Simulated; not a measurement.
# Calculated records

### TiGe2As4 bilayer (AB) in a perpendicular field

The cell holds 14 atoms: 8 As, 4 Ge and 2 Ti. Cell: a = 3.746 Å, b = 3.746 Å, c = 40.827 Å, α = 90.0°, β = 90.0°, γ = 120.0°. Regions: layer 1: TiGe2As4, 7 atoms (4 As, 2 Ge and 1 Ti); layer 2: TiGe2As4, 7 atoms (4 As, 2 Ge and 1 Ti). Vacuum lies along c.

| Property | Result |
| --- | --- |
| method | plane-wave DFT, PBE-D4, built-in PAW (and 1 further level or step) |
| program | unnamed code |
| settings of one run | cutoff 420 eV, 12×12×1 k-mesh, Fermi-Dirac occupations, smearing width 0.02585 eV, 2 layers, stack TiGe2As4 bilayer (AB), PAW set soft 2 |
| cost | 9 runs, 22 min in all on 4 threads of Arm Neoverse V2, shared host (the runs of this entry) |
| notes | The program’s warnings: xc potential rough in thin density. The main runs have no spin polarisation; a magnetic state could lie lower and would change these results. Spin-orbit coupling is left out. The outer anions sit over the metal atoms, one of several polytypes of such layers and not the lowest for every compound. |
| gap without field | none |
| work function, upper face | 5.07 eV |
| equivalent conductor thickness, atoms held | 25.0 Å |

The induced dipole equals that of a perfect conductor 24.98 Å thick, while the outer atoms lie 22.83 Å apart. There is no gap over 0.03 eV, with or without the field.

[Hosts, paths, dates, database ids (printed as entryN), source tags and the programs' standing remarks are cut or masked in the printed files.]

[Maps of the electrostatic potential energy from the program leave out the sawtooth potential of an applied field or a dipole correction, so their vacuum need not be flat; planar profiles and work functions include it.]
